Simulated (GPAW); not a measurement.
# GaFe3 (Fm-3m): the Fe K absorption edge, part 2 of 4

Aim: the near-edge shape at the Fe K edge of GaFe3 (Fm-3m), and what the core hole does to it.

GPAW 26.7.0; X-ray absorption from dipole matrix elements to empty bands, plane-wave PAW LDA.

So far. Step 2 (Ground state of the crystal): The mesh shows no gap, so the system is treated as a metal and the core electron is put at the Fermi level (neutral cell). Step 3 (Spectrum without a core hole, Fe atom 2): Main maxima below 30 eV (height): 9.7 eV (4.49), 18.1 eV (0.65) and 28.4 eV (0.63). A K edge sees empty p states. The first eV above the zero hold little dipole weight, as the lowest empty bands are of d character; the main edge, of 4p character, rises through 0.6 near 7 eV above the zero.

### Step 4. Spectrum without a core hole, Fe atom 4

This cheap baseline ignores the attraction of the hole: it shows the absorber's empty states as they are in the ground state. The data set with a hole of occupation 0 only carries the core orbital.

The absorber has 8 Fe at 2.50 Å and 6 Ga at 2.89 Å (cube and octahedron, as in bcc, site symmetry m-3m).

File xas.py:

```python
import numpy as np
from ase import Atoms
from ase.parallel import parprint, paropen
from gpaw import GPAW, PW, FermiDirac, Mixer, MixerDif, setup_paths
from gpaw.test import gen
setup_paths.insert(0, '.')
gen('Fe', name='nch1s', xcname='LDA', corehole=(1, 0, 0), write_xml=True)
from gpaw.mpi import world
world.barrier()

atoms = Atoms('GaFe3',
    cell=[[0, 2.891594, 2.891594],
     [2.891594, 0, 2.891594],
     [2.891594, 2.891594, 0]],
    scaled_positions=[[0, 0, 0],
     [0.25, 0.25, 0.25],
     [0.75, 0.75, 0.75],
     [0.5, 0.5, 0.5]],
    magmoms=[0.0, 4.0, 4.0, 4.0],
    pbc=True)
atoms.calc = calc = GPAW(legacy_gpaw=True, mode=PW(430, force_complex_dtype=True), xc='LDA', setups={3: 'nch1s'},
    kpts={'size': (10, 10, 10), 'gamma': True}, occupations=FermiDirac(0.1),
    charge=0, mixer=MixerDif(0.05, 8, 50), maxiter=150,
    convergence={'density': 0.0001, 'eigenstates': 1e-6}, txt='scf.txt')
energy = atoms.get_potential_energy() + calc.get_reference_energy()
ef = calc.get_fermi_level()
out = dict(energy=energy, fermi=ef, forces=atoms.get_forces().tolist(), magmoms=atoms.get_magnetic_moments().tolist())
parprint(f'all-electron energy {energy:.4f} eV, Fermi level {ef:.4f} eV')
ev = np.array([[calc.get_eigenvalues(k, s) for k in range(len(calc.get_ibz_k_points()))] for s in range(calc.get_number_of_spins())])
out['homo'], out['lumo'], out['counts'] = ev[ev < ef].max(), ev[ev > ef].min(), sorted(set((ev < ef).sum((0, 2)).tolist()))
out['filled'] = (ev[:, 0] < ef).sum(1).tolist()

from ase.units import Ha
from gpaw.xas import dipole_matrix_elements
nb = int(calc.get_number_of_electrons() / 2) + 47
top = nb
nscf = calc.fixed_density(kpts={'size': (6, 6, 6), 'gamma': True},
    convergence={'eigenstates': 1.0}, txt='nscf.txt')
nscf.diagonalize_full_hamiltonian(nbands=nb)
cell = atoms.cell.array
ops = [cell.T @ U.T @ np.linalg.inv(cell.T) for U in nscf.wfs.kd.symmetry.op_scc]
E = np.arange(-25, 34, 0.1)
fwhm = np.interp(E, [4, 25], [1.25, 3.5])
Y, X, zero, highest = 0, 0, 1e9, 1e9
for spin in range(nscf.get_number_of_spins()):
    wfs = nscf.wfs
    mine = wfs.bd.get_slice()  # this rank's bands
    A = dipole_matrix_elements(wfs.setups[3])
    eps = np.zeros((wfs.kd.nibzkpts, nb))
    d = np.zeros((3, A.shape[1], wfs.kd.nibzkpts, nb), complex)
    for kpt in wfs.kpt_u:
        if kpt.s == spin and 3 in kpt.P_ani:
            eps[kpt.k, mine] = kpt.eps_n * Ha
            d[:, :, kpt.k, mine] = (kpt.weight * wfs.nspins / 2) ** 0.5 * np.inner(A, kpt.P_ani[3])
    world.sum(eps)
    world.sum(d)
    T = np.einsum('amkn,bmkn->abkn', d, d.conj()).real
    T = sum(np.einsum('ai,ijkn,bj->abkn', R, T, R) for R in ops) / len(ops)
    empty = eps > ef
    zero, highest = min(zero, eps[empty].min()), min(highest, eps[:, top - 1].min())
    lines = [(eps, T, empty)] if spin == 0 else lines + [(eps, T, empty)]
for eps, T, empty in lines:
    f = np.einsum('aakn->akn', T).reshape(3, -1)
    x = eps.ravel() - zero
    w = np.interp(x, E, fwhm) / 2.35482
    g = np.exp(-0.5 * ((E[:, None] - x) / w) ** 2) / (w * (2 * np.pi) ** 0.5)
    Y = Y + (f * empty.ravel()) @ g.T
    X = X + (f * ~empty.ravel()) @ g.T
out.update(E=E.round(2).tolist(), xas=Y.tolist(), xes=X.tolist(), zero=zero, valid=highest - zero, nk=len(eps), nb=nb)
for i in range(0, len(E), 10):
    parprint(f'{E[i]:7.2f}', *(f'{v:10.3e}' for v in Y[:, i]))
import json
with paropen('out.json', 'w') as f:
    json.dump(out, f)
```

Run with:

```bash
$ OMP_NUM_THREADS=1 mpirun -n 4 gpaw python xas.py
```

Numbers of over 12 decimals in the logs are rounded to 6 here.

Output:

```text
Input parameters:
  convergence: {density: 0.0001,
                eigenstates: 1e-06}
  kpts: {gamma: True,
         size: (10, 10, 10)}
  maxiter: 150
  mixer: {backend: pulay,
          beta: 0.05,
          method: difference,
          nmaxold: 8,
          weight: 50}
  mode: {ecut: 430.0,
         force_complex_dtype: True,
         name: pw}
  occupations: {fixmagmom: False,
                name: fermi-dirac,
[...]
4s:      -0.201423    -0.201507
4p:      -0.052601    -0.052622
3d:      -0.284898    -0.285412
*f:                    0.070434
-------------------------------
all-electron energy -156515.9161 eV, Fermi level 9.3865 eV
 -25.00 6.090e-255 6.090e-255 6.090e-255
 -24.00 3.576e-245 3.576e-245 3.576e-245
 -23.00 1.341e-235 1.341e-235 1.341e-235
 -22.00 3.214e-226 3.214e-226 3.214e-226
[...]
32.00  4.292e-07  4.292e-07  4.292e-07
  33.00  4.706e-07  4.706e-07  4.706e-07
[key lines of the parts left out:]
Converged after 42 iterations.
Dipole moment: (0.000000, 0.000000, 0.000000) |e|*Ang
Free energy:    -34.105721
Fermi level: 9.38649
```

It took 68 s on 4 MPI ranks of Intel Xeon Platinum 8488C (Sapphire Rapids), shared host; peak memory 0.39 GiB.

The Fe K spectrum, Fe atom 4, no core hole (energy from the lowest empty level; intensity scaled to a mean of 1 over the first 20 eV):

| E (eV) | intensity |
| --- | --- |
| -2.00 | 0.00 |
| -1.25 | 0.00 |
| -0.50 | 0.03 |
| 0.25 | 0.09 |
| 1.00 | 0.12 |
| 1.75 | 0.14 |
| 2.50 | 0.17 |
| 3.25 | 0.15 |
| 4.00 | 0.15 |
| 4.75 | 0.25 |
| 5.50 | 0.32 |
| 6.25 | 0.34 |
| 7.00 | 0.55 |
| 7.75 | 1.62 |
| 8.50 | 3.58 |
| 9.25 | 3.91 |
| 10.00 | 3.31 |
| 10.75 | 3.60 |
| 11.50 | 2.71 |
| 12.25 | 1.17 |
| 13.00 | 0.52 |
| 13.75 | 0.43 |
| 14.50 | 0.38 |
| 15.25 | 0.32 |
| 16.00 | 0.32 |
| 16.75 | 0.41 |
| 17.50 | 0.50 |
| 18.25 | 0.55 |
| 19.00 | 0.53 |
| 19.75 | 0.50 |
| 20.50 | 0.50 |
| 21.25 | 0.52 |
| 22.00 | 0.53 |
| 22.75 | 0.50 |
| 23.50 | 0.44 |
| 24.25 | 0.38 |
| 25.00 | 0.35 |
| 25.75 | 0.37 |
| 26.50 | 0.41 |
| 27.25 | 0.45 |
| 28.00 | 0.45 |
| 28.75 | 0.42 |
| 29.50 | 0.37 |
| 30.25 | 0.34 |
| 31.00 | 0.33 |
| 31.75 | 0.33 |

Main maxima below 30 eV (height): 9.0 eV (4.07), 10.7 eV (3.60), 18.4 eV (0.55) and 27.6 eV (0.45). 

The same matrix elements for filled bands give the Fe K emission of Fe atom 4 (ground-state approximation; energy from the lowest empty level, largest value 1):

```
E (eV)  emission
-24.00      0.00
-23.25      0.00
-22.50      0.00
-21.75      0.00
-21.00      0.00
-20.25      0.00
-19.50      0.00
-18.75      0.00
-18.00      0.00
-17.25      0.00
-16.50      0.00
-15.75      0.00
-15.00      0.00
-14.25      0.00
-13.50      0.00
-12.75      0.00
-12.00      0.00
-11.25      0.00
-10.50      0.00
 -9.75      0.02
 -9.00      0.07
 -8.25      0.16
 -7.50      0.17
 -6.75      0.06
 -6.00      0.09
 -5.25      0.27
 -4.50      0.35
 -3.75      0.49
 -3.00      0.78
 -2.25      0.99
 -1.50      0.96
 -0.75      0.73
  0.00      0.33
  0.75      0.05
  1.50      0.00
  2.25      0.00
  3.00      0.00
```

Emission maxima: -7.8 eV (0.19) and -2.0 eV (1.00).

### Step 5. Supercell without a hole, the energy reference

The photon energy needs a difference of total energies, so the cell and mesh of the coming hole run are first run without a hole.

File scf.py:

```python
import numpy as np
from ase import Atoms
from ase.parallel import parprint, paropen
from gpaw import GPAW, PW, FermiDirac, Mixer, MixerDif, setup_paths
from gpaw.test import gen
setup_paths.insert(0, '.')
gen('Fe', name='nch1s', xcname='LDA', corehole=(1, 0, 0), write_xml=True)
from gpaw.mpi import world
world.barrier()

atoms = Atoms('Ga4Fe12',
    cell=[[0, -5.783188, 0],
     [-5.783188, 0, 0],
     [0, 0, -5.783188]],
    scaled_positions=[[0, 0, 0],
     [0.5, 0, 0.5],
     [0, 0.5, 0.5],
     [0.5, 0.5, 0],
     [0.75, 0.75, 0.75],
     [0.25, 0.75, 0.25],
     [0.75, 0.25, 0.25],
     [0.25, 0.25, 0.75],
     [0.25, 0.25, 0.25],
     [0.75, 0.25, 0.75],
     [0.25, 0.75, 0.75],
     [0.75, 0.75, 0.25],
     [0.5, 0.5, 0.5],
     [0, 0.5, 0],
     [0.5, 0, 0],
     [0, 0, 0.5]],
    magmoms=[0.0, 0.0, 0.0, 0.0, 4.0, 4.0, 4.0, 4.0, 4.0, 4.0, 4.0, 4.0, 4.0, 4.0, 4.0, 4.0],
    pbc=True)
atoms.calc = calc = GPAW(legacy_gpaw=True, mode=PW(430, force_complex_dtype=True), xc='LDA', setups={4: 'nch1s'},
    kpts={'size': (3, 3, 3), 'gamma': True}, occupations=FermiDirac(0.1),
    charge=0, mixer=MixerDif(0.05, 8, 50), maxiter=150,
    convergence={'density': 0.0001, 'eigenstates': 1e-6}, txt='scf.txt')
energy = atoms.get_potential_energy() + calc.get_reference_energy()
ef = calc.get_fermi_level()
out = dict(energy=energy, fermi=ef, forces=atoms.get_forces().tolist(), magmoms=atoms.get_magnetic_moments().tolist())
parprint(f'all-electron energy {energy:.4f} eV, Fermi level {ef:.4f} eV')
ev = np.array([[calc.get_eigenvalues(k, s) for k in range(len(calc.get_ibz_k_points()))] for s in range(calc.get_number_of_spins())])
out['homo'], out['lumo'], out['counts'] = ev[ev < ef].max(), ev[ev > ef].min(), sorted(set((ev < ef).sum((0, 2)).tolist()))
out['filled'] = (ev[:, 0] < ef).sum(1).tolist()
import json
with paropen('out.json', 'w') as f:
    json.dump(out, f)
```

Run with:

```bash
$ OMP_NUM_THREADS=1 mpirun -n 4 gpaw python scf.py
```

Output:

```text
Input parameters:
  convergence: {density: 0.0001,
                eigenstates: 1e-06}
  kpts: {gamma: True,
         size: (3, 3, 3)}
  maxiter: 150
  mixer: {backend: pulay,
          beta: 0.05,
          method: difference,
          nmaxold: 8,
          weight: 50}
  mode: {ecut: 430.0,
         force_complex_dtype: True,
         name: pw}
  occupations: {fixmagmom: False,
                name: fermi-dirac,
[...]
*s    :     0.798577
4p(0) :    -0.052601     0.991270
*p    :     0.947399
3d(6) :    -0.284898     0.340374
*d    :     0.715102
--------------------------------

Diagonalizing with gridspacing h=0.050

state   all-electron     PAW
-------------------------------
4s:      -0.201423    -0.201507
4p:      -0.052601    -0.052622
3d:      -0.284898    -0.285412
*f:                    0.070434
-------------------------------
all-electron energy -626063.7462 eV, Fermi level 9.3908 eV
[key lines of the parts left out:]
Converged after 59 iterations.
Dipole moment: (0.000223, 0.000223, 0.000223) |e|*Ang
Free energy:   -136.500395
Fermi level: 9.39078
```

It took 2.1 min on 4 MPI ranks; peak memory 0.31 GiB; 8.5 min of CPU time.

Reference energy: -626063.746 eV with the cores included.

(Continued in part 3 of 4.)

[Banner, clock and machine lines of the logs are left out without a mark of their own.]

[Logs are printed without paths, hosts, clocks, repeated set-up lines and the standing remarks that a program may print on its own settings, such as how far it seeks lower states.]

[Hosts, paths, dates, database ids (printed as entryN), source tags and the programs' standing remarks are cut or masked in the printed files.]

[Lists of maxima count a maximum above −3 eV only where it reaches 4 % of the highest in the window and stands out from its surroundings by 2 % of it (1.5 % where it reaches 55 %); shoulders and weaker maxima are passed over, and of the rest the first, up to two pre-edge ones and the few strongest are named.]
